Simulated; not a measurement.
# λ, α²F and ρ(T) of Al(111) film of 4 layers

The plan: relax Al(111) film of 4 layers, check its phonons, and, if the lattice is stable, compute its Eliashberg function and ρ(T).

Program: an electronic-structure code. Level of theory: DFT PBE, scalar-relativistic, plane waves, PAW. Results are calculated unless marked as measured.

### 1. Starting point

The cell holds 4 atoms: 4 Al. Cell: a = 2.864 Å, b = 2.864 Å, c = 18.015 Å, α = 90.0°, β = 90.0°, γ = 120.0°. It derives from Al. Vacuum lies along c.

### 2. Relaxation

Lattice constant and positions set the bands and the force constants, so the cell is relaxed first.

Input file input.yaml:

```yaml
crystal:
  lattice:
    - [2.86378, 0.0, 0.0]
    - [-1.43189, 2.48011, 0.0]
    - [0.0, 0.0, 18.01481]
  atoms:
    - { symbol: Al, position: [0.0, 0.0, 0.30530443] }
    - { symbol: Al, position: [0.33333333, 0.66666667, 0.43510148] }
    - { symbol: Al, position: [0.66666667, 0.33333333, 0.56489852] }
    - { symbol: Al, position: [0.0, 0.0, 0.69469557] }
  periodic: [true, true, false]
kpoints:
  mp_grid: { grid: [12, 12, 1] }
hamiltonian:
  xc: pbe
scf:
  occupations: { method: gaussian, width: 0.1 }
output:
  forces: true
  stress: true
  eigenvalues: true
  write_density: true
  write_potential: true
  elf: true
  volumetric_format: npy
relax:
  adjacent_minimum: "off"
  f_tol: 0.005
  max_steps: 80
  cell: { stress_2d_tol: 0.02 }
```

Run with:

```console
$ dft run input.yaml --threads 4 --pin off --max-ram 16384MiB --backend cpu --events-out ev --progress --plain --runs-dir out
```

Numbers of over 12 decimals in the logs are rounded to 6 here.

The program printed:

```text
Warning: crystal.periodic: the lattice vector that does not repeat stood 0.000° off the slab's normal, 18.015 Å along it as the deck builds it. The run solves the slab on a vector along the normal, 37.830 Å long, with every atom where it was (on the deck's vector they left 11.00 Å outside them, and the widest stretch free of ions among them is 2.34 Å). A fractional position that the run reports is one of the run's ce [...]
crystal.periodic: the lattice vector that does not repeat stood 0.000° off the slab's normal, 18.015 Å along it as the deck builds it. The run solves the slab on a vector along the normal, 37.830 Å long, with every atom where it was (on the deck's vector they left 11.00 Å outside them, and the widest stretch free of ions among them is 2.34 Å). A fractional position that the run reports is one of the run's cell, which [...]
Engine: dft, aarch64-unknown-linux-gnu
Pseudopotentials: kind: paw
Pseudopotential: Al, paw, valence charge 3, recommended cutoff 420 eV (normal), Al.paw
Functional definition: PBE
  parameter kappa = 0.804
  parameter beta = 0.066725
  exchange = pbe_x(kappa = kappa, mu = beta*pi^2/3)
  correlation = pbe_c(beta = beta)
Crystal: 4 atoms, lattice volume = 268.684 Å³
Basis set: ecut = 420 eV, 5275 PW (Γ), exchange–correlation on 40×40×512 points (8 copies of the dense FFT grid, shifted against one another)
Bands: 10, of which v1, the nominal top of the filled ones, is band 6 counted from 1 (5 counted from 0)
Symmetry: 12 space group operations
Space group: P-3m1 (ITA 164), of the structure as read, at distance tolerance 6.5e-5 Å
k-points: 19 of 144
Non-local potential: Al, projectors of the file, l = 0: 2, l = 1: 2, l = 2: 1
PAW form: soft (Blöchl's): semilocal exchange-correlation on the pseudo side does not see the compensation charge
PAW one-centre angular grid: Al, 110 points (default); XC on 64 Gauss nodes
Initial density: superposition of atomic densities (neutral atoms: chi_scale 0, normalization atom), corrected by the library's trained network
Initial wavefunctions: pseudopotential atomic-orbital guess
Functional: x = pbe(κ = 0.804, μ = 0.219515), c = pbe(β = 0.066725)
SCF iter   1: F=—  HF=-2149.254039 eV  |F-HF|=—  |Δ(HF+E_count)|=         —  Δρ=1.10e-3  dr2=3.26e-2  ethr=1.77e-3  ⟨swp⟩=11.3  Hψ=2191  notcnv=0
preconditioner: auto → LDOS  [metal: Δε(μ)=0.036 eV  Ē_g=6.473 eV  σ=0.100 eV  W_gap=0.19  n_scr=18 (ndim 8)  ℏωp=7.8 eV  f_vac=0.669  D(μ)=2.13/eV (n_scr^D=14)  β→1.0]
SCF iter   2: F=—  HF=-2149.252242 eV  |F-HF|=—  |Δ(HF+E_count)|=   1.80e-3  Δρ=3.60e-4  dr2=8.82e-4  ethr=2.72e-4  ⟨swp⟩=1.8  Hψ=383  notcnv=0  defer=2
SCF iter   3: F=—  HF=-2149.252272 eV  |F-HF|=—  |Δ(HF+E_count)|=   3.03e-5  Δρ=1.35e-4  dr2=3.32e-4  ethr=7.35e-6  ⟨swp⟩=3.2  Hψ=421  notcnv=0  defer=2
SCF iter   4: F=—  HF=-2149.252273 eV  |F-HF|=—  |Δ(HF+E_count)|=   1.08e-6  Δρ=3.01e-5  dr2=1.77e-5  ethr=2.76e-6  ⟨swp⟩=3.1  Hψ=323  notcnv=0  defer=2
SCF iter   5: F=—  HF=-2149.252308 eV  |F-HF|=—  |Δ(HF+E_count)|=   3.45e-5  Δρ=1.20e-5  dr2=1.60e-6  ethr=1.47e-7  ⟨swp⟩=3.3  Hψ=389  notcnv=0  defer=2
SCF iter   6: F=-2149.252308 eV  HF=-2149.252308 eV  |F-HF|=1.17e-8  |Δ(HF+E_count)|=   6.14e-7  Δρ=2.65e-6  dr2=9.27e-8  ethr=8.33e-10  ⟨swp⟩=17.8  Hψ=2475  notcnv=0
SCF 1 converged in 6 iterations: F = -2149.252308 eV  dr2 = 9.27e-8
  greatest PAW one-centre occupation: 0.463 electrons in one spin orbital (limit 2), on the Al atom at site 3 (counted from 0), in its partial waves of l = 0
relax step   1: F+E_penalty+E_count = -2149.25230834 eV  Δ(F+E_penalty+E_count) = +0.000e0 eV  max|allowed force component| = 1.191e-1 eV/Å  Δτ_max = 0.0000 Å  P = -2.931 N/m  Ω = 268.684 Å³  fix = [c, alpha, beta]  reactions: c -0.000 N/m  (6 SCF iters, dr2 threshold 1.00e-7 eV, accepted)
Crystal: 4 atoms, lattice volume = 260.952 Å³
Basis set: ecut = 420 eV, 5155 PW (Γ), exchange–correlation on 40×40×512 points (8 copies of the dense FFT grid, shifted against one another)
Initial density: handed on by an earlier stage of this run
Initial wavefunctions: those handed on with the density
iter 1 solved again at ethr=2.27e-4 eV; its pass at ethr=3.10e-3 eV (dr2=2.72e-2 eV) is discarded
SCF iter   1: F=—  HF=-2149.277949 eV  |F-HF|=—  |Δ(HF+E_count)|=         —  Δρ=9.71e-4  dr2=2.81e-2  ethr=2.27e-4  ⟨swp⟩=1.8  Hψ=2524  notcnv=0
preconditioner: auto → LDOS  [metal: Δε(μ)=0.029 eV  Ē_g=6.598 eV  σ=0.100 eV  W_gap=0.16  n_scr=18 (ndim 8)  ℏωp=8.0 eV  f_vac=0.673  D(μ)=2.21/eV (n_scr^D=14)  β→1.0]
SCF iter   2: F=—  HF=-2149.274533 eV  |F-HF|=—  |Δ(HF+E_count)|=   3.42e-3  Δρ=3.50e-4  dr2=1.82e-3  ethr=2.27e-4  ⟨swp⟩=1.6  Hψ=243  notcnv=0
SCF iter   3: F=—  HF=-2149.274625 eV  |F-HF|=—  |Δ(HF+E_count)|=   9.12e-5  Δρ=1.25e-4  dr2=1.40e-4  ethr=1.52e-5  ⟨swp⟩=2.5  Hψ=296  notcnv=0
SCF iter   4: F=—  HF=-2149.274722 eV  |F-HF|=—  |Δ(HF+E_count)|=   9.71e-5  Δρ=4.23e-5  dr2=2.26e-5  ethr=1.17e-6  ⟨swp⟩=2.4  Hψ=334  notcnv=0
SCF iter   5: F=—  HF=-2149.274719 eV  |F-HF|=—  |Δ(HF+E_count)|=   2.75e-6  Δρ=9.98e-6  dr2=1.05e-6  ethr=1.89e-7  ⟨swp⟩=2.8  Hψ=336  notcnv=0
iter 6 did not close the SCF: its close was put off until two iterations running show no level that it waits for move by more than its bar (scf_convergence_deferred on its scf_iter line)
SCF iter   6: F=-2149.274719 eV  HF=-2149.274719 eV  |F-HF|=4.71e-8  |Δ(HF+E_count)|=   1.06e-7  Δρ=2.66e-6  dr2=1.60e-7  ethr=3.33e-9  ⟨swp⟩=18.9  Hψ=2451  notcnv=0
iter 7 did not close the SCF: its close was put off until two iterations running show no level that it waits for move by more than its bar (scf_convergence_deferred on its scf_iter line)
SCF iter   7: F=-2149.274719 eV  HF=-2149.274719 eV  |F-HF|=1.06e-8  |Δ(HF+E_count)|=   1.22e-8  Δρ=9.85e-7  dr2=7.39e-9  ethr=1.33e-9  ⟨swp⟩=10.8  Hψ=1672  notcnv=0
SCF iter   8: F=-2149.274719 eV  HF=-2149.274719 eV  |F-HF|=1.28e-9  |Δ(HF+E_count)|=   1.26e-8  Δρ=1.64e-7  dr2=2.43e-10  ethr=6.16e-11  ⟨swp⟩=9.9  Hψ=1555  notcnv=0
SCF 2 converged in 8 iterations: F = -2149.274719 eV  dr2 = 2.43e-10
  greatest PAW one-centre occupation: 0.461 electrons in one spin orbital (limit 2), on the Al atom at site 3 (counted from 0), in its partial waves of l = 0
relax step   2: F+E_penalty+E_count = -2149.27471902 eV  Δ(F+E_penalty+E_count) = -2.241e-2 eV  max|allowed force component| = 8.933e-2 eV/Å  Δτ_max = 0.0220 Å  P = -0.287 N/m  Ω = 260.952 Å³  energy of the carried Pulay correction = +8.383e-4 eV  fix = [c, alpha, beta]  reactions: c -0.000 N/m  (8 SCF iters, dr2 threshold 4.00e-7 eV, accepted)
Crystal: 4 atoms, lattice volume = 259.199 Å³
[...]
SCF iter   4: F=—  HF=-2149.277346 eV  |F-HF|=—  |Δ(HF+E_count)|=   8.54e-5  Δρ=2.43e-5  dr2=5.83e-6  ethr=2.87e-7  ⟨swp⟩=2.5  Hψ=358  notcnv=0
iter 5 did not close the SCF: its close was put off until two iterations running show no level that it waits for move by more than its bar (scf_convergence_deferred on its scf_iter line)
SCF iter   5: F=-2149.277346 eV  HF=-2149.277346 eV  |F-HF|=3.92e-8  |Δ(HF+E_count)|=   4.31e-7  Δρ=5.12e-6  dr2=1.85e-7  ethr=3.33e-9  ⟨swp⟩=16.9  Hψ=2523  notcnv=0
SCF iter   6: F=-2149.277346 eV  HF=-2149.277346 eV  |F-HF|=7.34e-9  |Δ(HF+E_count)|=   1.11e-7  Δρ=9.06e-7  dr2=1.61e-8  ethr=1.54e-9  ⟨swp⟩=11.3  Hψ=1704  notcnv=0
SCF 3 converged in 6 iterations: F = -2149.277346 eV  dr2 = 1.61e-8
relax step   3: F+E_penalty+E_count = -2149.27734595 eV  Δ(F+E_penalty+E_count) = -2.627e-3 eV  max|allowed force component| = 1.286e-2 eV/Å  Δτ_max = 0.0269 Å  P = -0.029 N/m  Ω = 259.199 Å³  energy of the carried Pulay correction = +1.032e-3 eV  fix = [c, alpha, beta]  reactions: c -0.000 N/m  (6 SCF iters, dr2 threshold 4.00e-7 eV, accepted)
[...]
relax step   4: F+E_penalty+E_count = -2149.27750163 eV  Δ(F+E_penalty+E_count) = -1.557e-4 eV  max|allowed force component| = 1.379e-3 eV/Å  Δτ_max = 0.0101 Å  P = -0.049 N/m  Ω = 258.895 Å³  energy of the carried Pulay correction = +1.065e-3 eV  fix = [c, alpha, beta]  reactions: c -0.000 N/m  (8 SCF iters, dr2 threshold 1.03e-8 eV, accepted)
[...]
relax step   5: F+E_penalty+E_count = -2149.27752678 eV  Δ(F+E_penalty+E_count) = -2.515e-5 eV  max|allowed force component| = 2.494e-4 eV/Å  Δτ_max = 0.0006 Å  P = +0.005 N/m  Ω = 258.723 Å³  energy of the carried Pulay correction = +1.085e-3 eV  fix = [c, alpha, beta]  reactions: c +0.000 N/m  (6 SCF iters, dr2 threshold 2.08e-9 eV, accepted)
[...]
relax step   6: F+E_penalty+E_count = -2149.27667477 eV  Δ(F+E_penalty+E_count) = +8.520e-4 eV  max|allowed force component| = 2.905e-4 eV/Å  Δτ_max = 0.0000 Å  P = -0.022 N/m  Ω = 258.723 Å³  fix = [c, alpha, beta]  reactions: c -0.000 N/m  stress off target by 2.22e-2 N/m on what of the cell is left free  SCF on the basis re-selected at this cell (its energy is not comparable with the rows above)  (6 SCF iters)
[...]
relax step   7: F+E_penalty+E_count = -2149.27668634 eV  Δ(F+E_penalty+E_count) = -1.157e-5 eV  max|allowed force component| = 1.932e-5 eV/Å  Δτ_max = 0.0007 Å  P = -0.001 N/m  Ω = 258.636 Å³  energy of the carried Pulay correction = +9.869e-6 eV  fix = [c, alpha, beta]  reactions: c -0.000 N/m  (7 SCF iters, accepted)
iter 1 solved again at ethr=8.45e-7 eV; its pass at ethr=3.10e-3 eV (dr2=1.01e-4 eV) is discarded
SCF iter   1: F=—  HF=-2149.276624 eV  |F-HF|=—  |Δ(HF+E_count)|=         —  Δρ=1.48e-6  dr2=7.42e-9  ethr=8.45e-7  ⟨swp⟩=4.7  Hψ=3064  notcnv=0
eigensolver tolerance schedule: the retry pair's looser diagonalisation over-reported the residual by 13672.87 of it (diagonalisation noise at an unbounded share of the residual, at the tolerance the schedule requests for it); recorded, not acted on — ethr = c·dr2/N_el stays at c = 1.0e-1
SCF iter   2: F=—  HF=-2149.276677 eV  |F-HF|=—  |Δ(HF+E_count)|=   5.28e-5  Δρ=1.49e-6  dr2=6.19e-9  ethr=6.18e-11  ⟨swp⟩=5.3  Hψ=668  notcnv=0
SCF iter   3: F=—  HF=-2149.276677 eV  |F-HF|=—  |Δ(HF+E_count)|=   6.60e-9  Δρ=7.25e-7  dr2=1.73e-9  ethr=5.16e-11  ⟨swp⟩=1.2  Hψ=215  notcnv=0
SCF iter   4: F=—  HF=-2149.276677 eV  |F-HF|=—  |Δ(HF+E_count)|=  4.53e-10  Δρ=4.21e-7  dr2=5.93e-10  ethr=1.45e-11  ⟨swp⟩=1.8  Hψ=280  notcnv=0
SCF iter   5: F=—  HF=-2149.276677 eV  |F-HF|=—  |Δ(HF+E_count)|=  2.82e-11  Δρ=2.42e-7  dr2=2.26e-10  ethr=4.94e-12  ⟨swp⟩=1.8  Hψ=257  notcnv=0
SCF iter   6: F=—  HF=-2149.276677 eV  |F-HF|=—  |Δ(HF+E_count)|=  4.87e-11  Δρ=2.15e-7  dr2=1.73e-10  ethr=1.89e-12  ⟨swp⟩=1.5  Hψ=222  notcnv=0
SCF iter   7: F=—  HF=-2149.276677 eV  |F-HF|=—  |Δ(HF+E_count)|=  1.36e-12  Δρ=1.06e-7  dr2=4.22e-11  ethr=1.44e-12  ⟨swp⟩=1.4  Hψ=232  notcnv=0
SCF iter   8: F=—  HF=-2149.276677 eV  |F-HF|=—  |Δ(HF+E_count)|=  1.00e-11  Δρ=2.27e-8  dr2=2.28e-12  ethr=1.00e-12  ⟨swp⟩=2.2  Hψ=294  notcnv=0
SCF iter   9: F=-2149.276677 eV  HF=-2149.276677 eV  |F-HF|=4.09e-12  |Δ(HF+E_count)|=  9.55e-12  Δρ=2.34e-8  dr2=2.16e-12  ethr=1.00e-12  ⟨swp⟩=8.8  Hψ=1145  notcnv=0
SCF 8 converged in 9 iterations: F = -2149.276677 eV  dr2 = 2.16e-12
relax step   8: F+E_penalty+E_count = -2149.27667672 eV  Δ(F+E_penalty+E_count) = +9.615e-6 eV  max|allowed force component| = 1.828e-5 eV/Å  Δτ_max = 0.0000 Å  P = -0.001 N/m  Ω = 258.636 Å³  fix = [c, alpha, beta]  reactions: c -0.000 N/m  stress off target by 7.64e-4 N/m on what of the cell is left free  SCF on the basis re-selected at this cell (its energy is not comparable with the rows above)  (9 SCF iters)
basis re-selected at this cell: Δ(F+E_penalty+E_count) = +9.615e-6 eV, ΔP = -0.000 N/m vs the last step (what re-selecting the basis moved, of the pressure what is left beyond the Pulay correction that the steps carried, after the strain that the cell walked since its last selection, with what the two solves' SCF thresholds leave and, on support functions, any second-order correction that the steps lacked; it is no m [...]
SCF converged after 9 iterations
Free energy (F): -2149.276677 eV
Harris-Foulkes:  -2149.276677 eV  (|F-HF|=4.09e-12)
Internal energy: -2149.262745 eV  (E = F + TS)
E sigma→0 (E₀):  -2149.269711 eV
Entropy (-TS):   -0.013932 eV (-3.483 meV/atom)
Fermi energy:    -4.139628 eV
--- Per-component energies (eV) ---
  E_band       = -99.613961
  E_kinetic    = 88.951343
  E_local      = -12026.994592  (includes V_loc(G=0)·N_el)
  E_nonlocal   = 41.839807
  E_hartree    = 5962.528593
  E_xc         = -157.429312
  E_vxc        = -113.772816  (∫ρ·V_xc dr)
  E_paw        = -1869.392059  (= ΣΔE_a)
  E_vpaw       = -14.694914  (= ΣTr[D̂ρ^β])
  E_aug_tail   = -0.000008  (compensation charges beyond the density's cutoff)
  E_ewald      = 5811.233483
  E_smearing   = -0.013932  (= −TS)
  E_closure    = -0.000000  (closes the sum)
  Σ components = -2149.276677   (vs F -2149.276677, Δ=0.00e0)
--- Forces (eV/Å), atoms counted from 1 ---
  atom   1  Al    -0.00000000    -0.00000000     0.00001828
  atom   2  Al    -0.00000000    -0.00000000    -0.00001139
  atom   3  Al     0.00000000     0.00000000     0.00001139
  atom   4  Al     0.00000000     0.00000000    -0.00001828
  max |Σ_I F_I| component: 1.39e-17 eV/Å
--- 2D stress c σ (N/m, compression-positive) ---
       -0.000764      -0.000000      -0.000000
       -0.000000      -0.000764      -0.000000
       -0.000000      -0.000000      -0.000000
  P = ½ c Tr σ = -0.0008 N/m
--- Band table (eV; the first three rows and the last of 19) ---
  k-point 0: bands = ["-14.9982", "-13.9559", "-12.3930", "-10.2217", "-7.6876", "-4.8466", "-2.2203", "-0.6366 (-0.6400°)", "0.0049", "0.5784"]
  k-point 1: bands = ["-14.8251", "-13.7837", "-12.2220", "-10.0511", "-7.5249", "-4.6846", "-2.0592", "-0.4672 (-0.4705°)", "0.1764", "0.7491"]
  k-point 2: bands = ["-14.3071", "-13.2685", "-11.7107", "-9.5417", "-7.0375", "-4.2041", "-1.5924", "0.0241 (0.0214°)", "0.6743", "1.2139"]
  k-point 18: bands = ["-7.0301", "-6.9202", "-6.9202", "-6.0760", "-6.0760", "-5.8733", "-4.6971", "-4.6971", "-3.5185", "-2.0576"]
  ° read free of the cell's end (the report's vacuum.weakly_bound_levels)
--- Relaxed structure (6 steps of the walk, 6 accepted, 2 SCFs on fresh bases) ---
  F+E_penalty+E_count = -2149.27667672 eV   max|allowed force component| = 1.828e-5 eV/Å   (the final SCF, on the basis selected at the relaxed cell)
  cell:  # Å, volume = 258.6365 Å³
    - [2.809724, 0.0, 0]
    - [-1.404862, 2.433292, 0]
    - [0, 0, 37.829615]
  atoms:
    - { symbol: Al, position: [-9.214040763571597e-19, 0, 0.144446] }
    - { symbol: Al, position: [0.333333, 0.666667, 0.207212] }
    - { symbol: Al, position: [0.666667, 0.333333, 0.268997] }
    - { symbol: Al, position: [9.214040763571607e-19, 0, 0.331763] }
```

Wall time 9.8 s (4 threads of Arm Neoverse V2, shared host); peak memory 0.52 GiB.

Relaxation path:

```
step  energy less that of the first step (eV)  largest force component (eV/Å)  volume (Å³)
   1                                   0.0000                          0.1191       268.68
   2                                  -0.0224                          0.0893       260.95
   3                                  -0.0250                          0.0129       259.20
   4                                  -0.0252                          0.0014       258.90
   5                                  -0.0252                          0.0002       258.72
  6*                                  -0.0244                          0.0003       258.72
   7                                  -0.0244                          0.0000       258.64
  8*                                  -0.0244                          0.0000       258.64
```

Relaxation steps marked * repeat the geometry before them on a plane-wave basis chosen anew for their cell, so energy and pressure can jump there.

Forces are held to the 12 operations that the run works with; a distortion that breaks them can't arise in this run.

```
cell as run  before  after  change
      a (Å)   2.864  2.810  -1.9 %
      b (Å)   2.864  2.810  -1.9 %
```

The atoms that moved most (Å, along periodic axes as changes of fractional coordinates times the final cell, across vacuum about the mean position):

```
atom     dx     dy      dz  length
 Al1  0.000  0.000  -0.036   0.036
 Al4  0.000  0.000   0.036   0.036
```

Final coordinates:

```xyz
4
Lattice="2.8097 0.0000 0.0000 -1.4049 2.4333 0.0000 0.0000 0.0000 37.8296" Properties=species:S:1:pos:R:3
Al    0.0000    0.0000    5.4644
Al    0.0000    1.6222    7.8388
Al    1.4049    0.8111   10.1761
Al    0.0000    0.0000   12.5505
```

Numbers from this step:

| Property | Result |
| --- | --- |
| metallic on mesh | yes |
| gap on the k-mesh | 0 eV |

Electrostatic potential energy in the ca plane at fractional y = 0.000, with atoms of Al within 0.2 Å of it. With pseudopotentials it is smooth inside the atoms' cores, unlike the true potential.

Ten even steps from '0' (-21 eV) to '9' (0 eV), each cell a mean:
```
99999998502411688778888778861142048999999999
99999998620004777667887667774000268999999999
99999999864357775335776324777534689999999999
99999999987778863114774103688777889999999999
99999999876567864125775214687656789999999999
99999999741025776456886546775211478999999999
99999998510202687778888777872020058999999999
99999998403520688888998888861254047999999999
```
Columns run along c (16.0 Å, from fractional 0.04 to 0.46 of the cell; values clipped at the 3rd and 97th percentile), rows up along a (2.8 Å). Atoms in or near the plane, at fractional coordinates: Al at (0.14, 0.00), Al at (0.33, 0.00).

Valence density in the ca plane at fractional y = 0.000, with atoms of Al within 0.2 Å of it. It is the smooth field of the valence electrons, not physical close to the nuclei.

Ten even steps from '0' (0.00 e/Å³) to '9' (0.22 e/Å³), each cell a mean:
```
00000012564348989986556899898533653100000000
00000012577678889998777999888767752100000000
00000002479998789999889999878999742100000000
00000002469987788999999998877899642100000000
00000002469997789999999999877999742100000000
00000012478888889998778999888888752100000000
00000012565468989987667899888645652100000000
00000012553348988886556788898433553100000000
```
Columns run along c (16.0 Å, from fractional 0.04 to 0.46 of the cell), rows up along a (2.8 Å). Atoms in or near the plane, at fractional coordinates: Al at (0.14, 0.00), Al at (0.33, 0.00).

ELF in the ca plane at fractional y = 0.000, with atoms of Al within 0.2 Å of it. It is the smooth field of the valence electrons, not physical close to the nuclei.

Ten even steps from '0' (0.00) to '9' (0.73), each cell a mean:
```
00000257851216888875334688886121487521000000
00000147885347788876556788877435897420000000
00000135899876677777777777766789986310000000
00000125799976666678888766666799975210000000
00000125799976677778878777766799975310000000
00000136898667778887667788777668986410000000
00000247862126888875445788886211687520000000
00001257842405888864334688886142388521000000
```
Columns run along c (16.0 Å, from fractional 0.04 to 0.46 of the cell), rows up along a (2.8 Å). Atoms in or near the plane, at fractional coordinates: Al at (0.14, 0.00), Al at (0.33, 0.00).

The relaxation ends with a largest force component of 1.8e-5 eV/Å.

(Part 1 of 4 ends here.)

[Logs are printed without paths, hosts, clocks, repeated set-up lines and the standing remarks that a program may print on its own settings, such as how far it seeks lower states.]

[Hosts, paths, dates, database ids (printed as entryN), source tags and the programs' standing remarks are cut or masked in the printed files.]
